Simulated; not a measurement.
# How many bands does the GW gap of GaN (honeycomb monolayer) need?

Wanted: a G0W0 gap for GaN (honeycomb monolayer) that is converged in bands and cutoff, or an estimate of the limit.

Calculated with an electronic-structure code; G0W0 on PBE, plane waves, PAW; PAW set soft_1.

Report form: the programs' logs are mostly left out.

## Step 1: Starting point

The cell holds 2 atoms: 1 Ga and 1 N. Its edges and angles: a = 3.212 Å, b = 3.212 Å, c = 23.200 Å, α = 90.0°, β = 90.0°, γ = 120.0°. Vacuum lies along c.

Coordinates:

```
Ga N
1.0
     3.21216    0.00000    0.00000
    -1.60608    2.78181    0.00000
     0.00000    0.00000   23.20000
Ga N
1 1
Direct
  0.33333 0.66667 0.50000
  0.66667 0.33333 0.50000
```

The structure was relaxed with PBE. The runs that relaxed it are not among those shown. The Coulomb interaction is cut off across the vacuum.

## Step 2: 89 empty bands, screening to 33 eV

Now the one-shot GW correction: screening in the RPA, then the self-energy of the levels asked for. This step takes PAW set soft_1 files.

input.yaml

```yaml
crystal:
  lattice:
    - [3.2121602344, 0.0, 0.0]
    - [-1.6060801172, 2.781812364, 0.0]
    - [0.0, 0.0, 23.2]
  atoms:
    - { symbol: Ga, position: [0.3333333333, 0.6666666667, 0.4999998985] }
    - { symbol: "N", position: [0.6666666667, 0.3333333333, 0.5000001015] }
  periodic: [true, true, false]
kpoints:
  mp_grid: { grid: [9, 9, 1] }
hamiltonian:
  xc: pbe
  pseudopotentials: { kind: paw, paw: { folder: soft_1 } }
scf:
  occupations: { method: fixed }
gw:
  n_empty_bands: 89
  ecut_chi: 33.0
  qp_bands: [v2, c2]
  qp_kpoints: band_edges
  screening: { model: contour_deformation }
```

The run is started by

```bash
$ dft run input.yaml --threads 3 --pin off --max-ram 92160MiB --backend cuda --events-out ev --progress --plain --runs-dir out --devices 1 --max-vram 13GiB
```

It took 16 s on 1 × NVIDIA H100 80GB HBM3 (shared by 6 runs) with 3 threads of AMD EPYC 7R13 (Zen 3), shared host; peak memory 1.1 GiB.

This step gave:

```
bands summed                                 : 98
plane waves in the screening matrix          : 99
q-points in the mesh                         : 81
G0W0 gap on the mesh                         : 4.027 eV
k of the valence top                         : 0.3333, 0.3333, 0
k of the conduction bottom                   : 0, 0, 0
starting gap on the mesh                     : 2.155 eV
Z at the valence top                         : 0.7492
Z at the conduction bottom                   : 0.8190
least direct G0W0 gap on the computed points : 4.281 eV
```

The gap on the mesh goes from 2.16 eV to 4.03 eV, a correction of +1.87 eV. Between the two edge states, bare exchange in place of the xc potential would open the gap by 7.77 eV, and correlation takes back 5.90 eV.

## Step 3: 252 empty bands, screening to 66 eV

Another rung: the empty bands reach about as high as the screening cutoff, so the two stay in balance.

Edit input.yaml of step 2 so:

```diff
@@ -17,4 +17,4 @@
 gw:
-  n_empty_bands: 89
-  ecut_chi: 33.0
+  n_empty_bands: 252
+  ecut_chi: 66.0
   qp_bands: [v2, c2]
```

It took 21 s on 1 × NVIDIA H100 80GB HBM3 (shared by 6 runs) with 3 threads; peak memory 1.4 GiB; 26 s of CPU time.

Numbers from this step:

```
bands summed                                 : 261
plane waves in the screening matrix          : 247
q-points in the mesh                         : 81
G0W0 gap on the mesh                         : 4.132 eV
k of the valence top                         : 0.3333, 0.3333, 0
k of the conduction bottom                   : 0, 0, 0
starting gap on the mesh                     : 2.155 eV
Z at the valence top                         : 0.7402
Z at the conduction bottom                   : 0.8135
least direct G0W0 gap on the computed points : 4.407 eV
```

Against the run with 9×9×1 mesh, 89 empty bands, screening to 33 eV, PAW set soft_1 files, the gap moves by +0.10 eV.

## Step 4: 543 empty bands, screening to 110 eV

Edit input.yaml of step 3 so:

```diff
@@ -16,5 +16,6 @@
   occupations: { method: fixed }
+  convergence: { dr2_threshold: 1.0e-10 }
 gw:
-  n_empty_bands: 252
-  ecut_chi: 66.0
+  n_empty_bands: 543
+  ecut_chi: 110.0
   qp_bands: [v2, c2]
```

Run time: 31 s. Hardware: 1 × NVIDIA H100 80GB HBM3 (shared by 6 runs) with 3 threads; peak memory 2.3 GiB; 52 s of CPU time.

Numbers from this step:

| Quantity | Value |
| --- | --- |
| bands summed | 552 |
| plane waves in the screening matrix | 549 |
| G0W0 gap on the mesh | 4.248 eV |
| k of the valence top | 0.3333, 0.3333, 0 |
| k of the conduction bottom | 0, 0, 0 |
| starting gap on the mesh | 2.156 eV |
| least direct G0W0 gap on the computed points | 4.551 eV |

Against the run with 9×9×1 mesh, 252 empty bands, screening to 66 eV, PAW set soft_1 files, the gap moves by +0.12 eV.

## Step 5: 997 empty bands, screening to 165 eV

Edit input.yaml of step 4 so:

```diff
@@ -16,6 +16,5 @@
   occupations: { method: fixed }
-  convergence: { dr2_threshold: 1.0e-10 }
 gw:
-  n_empty_bands: 543
-  ecut_chi: 110.0
+  n_empty_bands: 997
+  ecut_chi: 165.0
   qp_bands: [v2, c2]
```

It took 2.1 min on 1 × NVIDIA H100 80GB HBM3 (shared by 6 runs) with 3 threads; peak memory 4.4 GiB; 3.7 min of CPU time.

This step gave:

- bands summed: 1006
- plane waves in the screening matrix: 1015
- G0W0 gap on the mesh: 4.298 eV
- k of the valence top: 0.3333, 0.3333, 0
- k of the conduction bottom: 0, 0, 0
- starting gap on the mesh: 2.155 eV
- least direct G0W0 gap on the computed points: 4.627 eV

Against the run with 9×9×1 mesh, 543 empty bands, screening to 110 eV, PAW set soft_1 files, the gap moves by +0.05 eV.

## Step 6: Changing the k mesh: 6×6×1 mesh, 252 empty bands, screening to 66 eV, PAW set soft_1 files

Only the mesh changes. It samples the long-range screening, which converges on its own terms. Bands and cutoff differ from the step before, so it is read against an earlier run that matches them.

Edit input.yaml of step 5 so:

```diff
@@ -10,3 +10,3 @@
 kpoints:
-  mp_grid: { grid: [9, 9, 1] }
+  mp_grid: { grid: [6, 6, 1] }
 hamiltonian:
@@ -17,4 +17,4 @@
 gw:
-  n_empty_bands: 997
-  ecut_chi: 165.0
+  n_empty_bands: 252
+  ecut_chi: 66.0
   qp_bands: [v2, c2]
```

Elapsed: 12 s, on 1 × NVIDIA H100 80GB HBM3 (shared by 6 runs) with 3 threads; peak memory 1.3 GiB.

This step gave:

```
bands summed                                 : 261
plane waves in the screening matrix          : 247
G0W0 gap on the mesh                         : 4.061 eV
k of the valence top                         : 0.3333, 0.3333, 0
k of the conduction bottom                   : 0, 0, 0
starting gap on the mesh                     : 2.154 eV
least direct G0W0 gap on the computed points : 4.345 eV
```

Against the run with 9×9×1 mesh, 252 empty bands, screening to 66 eV, PAW set soft_1 files, the gap moves by −0.07 eV.

## Step 7: Changing the k mesh: 3×3×1 mesh, 252 empty bands, screening to 66 eV, PAW set soft_1 files

Edit input.yaml of step 6 so:

```diff
@@ -10,3 +10,3 @@
 kpoints:
-  mp_grid: { grid: [6, 6, 1] }
+  mp_grid: { grid: [3, 3, 1] }
 hamiltonian:
```

Run time: 8.8 s. Hardware: 1 × NVIDIA H100 80GB HBM3 (shared by 6 runs) with 3 threads; peak memory 1.1 GiB; 6.7 s of CPU time.

This step gave:

```yaml
bands_summed: 261
plane_waves_in_the_screening_matrix: 247
g0w0_gap_on_the_mesh: 3.450 eV
k_of_the_valence_top: 0.3333, 0.3333, 0
k_of_the_conduction_bottom: 0, 0, 0
starting_gap_on_the_mesh: 2.124 eV
least_direct_g0w0_gap_on_the_computed_points: 3.740 eV
```

Against the run with 6×6×1 mesh, 252 empty bands, screening to 66 eV, PAW set soft_1 files, the gap moves by −0.61 eV, while the start moved by −0.03 eV.

## Step 8: Changing the k mesh: 12×12×1 mesh, 252 empty bands, screening to 66 eV, PAW set soft_1 files

Edit input.yaml of step 7 so:

```diff
@@ -10,3 +10,3 @@
 kpoints:
-  mp_grid: { grid: [3, 3, 1] }
+  mp_grid: { grid: [12, 12, 1] }
 hamiltonian:
```

Run time: 42 s. Hardware: 1 × NVIDIA H100 80GB HBM3 (shared by 6 runs) with 3 threads; peak memory 1.7 GiB.

This step gave:

- bands summed: 261
- plane waves in the screening matrix: 247
- G0W0 gap on the mesh: 4.136 eV
- k of the valence top: 0.3333, 0.3333, 0
- k of the conduction bottom: 0, 0, 0
- starting gap on the mesh: 2.156 eV
- least direct G0W0 gap on the computed points: 4.407 eV

Against the run with 3×3×1 mesh, 252 empty bands, screening to 66 eV, PAW set soft_1 files, the gap moves by +0.69 eV, while the start moved by +0.03 eV.

## Step 9: Side by side

Times are wall times on 1 × NVIDIA H100 80GB HBM3 (shared by 6 runs) with 3 threads of AMD EPYC 7R13 (Zen 3), shared host, good to a factor of about two.

```tsv
mesh	files	frequency	bands summed	cutoff (eV)	start (eV)	G0W0 (eV)	time	host memory (GiB)
9×9×1	PAW set soft_1	contour deformation	98	33	2.155	4.027	16 s	1.1
9×9×1	PAW set soft_1	contour deformation	261	66	2.155	4.132	21 s	1.4
9×9×1	PAW set soft_1	contour deformation	552	110	2.156	4.248	31 s	2.3
9×9×1	PAW set soft_1	contour deformation	1006	165	2.155	4.298	2.1 min	4.4
6×6×1	PAW set soft_1	contour deformation	261	66	2.154	4.061	12 s	1.3
3×3×1	PAW set soft_1	contour deformation	261	66	2.124	3.450	8.8 s	1.1
12×12×1	PAW set soft_1	contour deformation	261	66	2.156	4.136	42 s	1.7
```

How the two edges are built up, in eV (the quasiparticle level is the starting level plus Σx plus Σc less Vxc):

```tsv
run	edge	start	Σx	Σc	Vxc	Z	QP
98 bands	valence top	-5.29	-21.08	3.26	-17.09	0.75	-6.01
98 bands	conduction bottom	-3.14	-8.74	-2.63	-12.52	0.82	-1.99
261 bands	valence top	-5.29	-21.08	3.09	-17.09	0.74	-6.19
261 bands	conduction bottom	-3.14	-8.74	-2.70	-12.52	0.81	-2.06
552 bands	valence top	-5.29	-21.08	2.89	-17.09	0.74	-6.39
552 bands	conduction bottom	-3.14	-8.74	-2.79	-12.52	0.81	-2.14
1006 bands	valence top	-5.29	-21.08	2.74	-17.09	0.73	-6.53
1006 bands	conduction bottom	-3.14	-8.74	-2.88	-12.52	0.81	-2.24
```

## Step 10: Summary of results

* 98 bands, 33 eV: 4.027 eV
* 261 bands, 66 eV: 4.132 eV
* 552 bands, 110 eV: 4.248 eV
* 1006 bands, 165 eV: 4.298 eV
* estimated limit in bands and cutoff: 4.36 eV
* mesh and start: 9×9×1, PBE

**Reading.** A line in one over the bands through the two highest rungs gives 4.36 eV, +0.06 eV from the top rung; the pair below gives 4.35 eV, in fair agreement. The rungs stand 0.33 eV (98 bands), 0.23 eV (261 bands), 0.11 eV (552 bands) and 0.06 eV (1006 bands) from it. From 98 to 1006 bands the gap moves by +0.27 eV while the time grows 8.1-fold. Σc changes by −0.52 eV at the valence top and −0.25 eV at the conduction bottom, so the valence edge carries most of the change. On the 6×6×1 mesh in place of 9×9×1 the gap differs by −0.07 eV, of which −0.002 eV is already in the start. On the 3×3×1 mesh in place of 9×9×1 the gap differs by −0.68 eV, of which −0.03 eV is already in the start. On the 12×12×1 mesh in place of 9×9×1 the gap differs by +0.004 eV, of which +0.0002 eV is already in the start. The cheapest rung within 0.1 eV of this estimate is that with 1006 bands (2.1 min). The mesh in the plane is coarse for a sheet; gap and any exciton binding can still move on denser ones. The many-body steps are scalar-relativistic: spin-orbit coupling is not in them.

[Paths, hosts, dates, memory and timing lines, banners, echoed tables and standing remarks are left out of the program output.]

[Logs are printed without paths, hosts, clocks, repeated set-up lines and the standing remarks that a program may print on its own settings, such as how far it seeks lower states.]

[Runs of the session that timed out or met a known fault of the program may be left out.]

[Cells called generated may have been cut or substituted from an entry of the Crystallography Open Database or the Materials Project.]

[Hosts, paths, dates, database ids (printed as entryN), source tags and the programs' standing remarks are cut or masked in the printed files.]
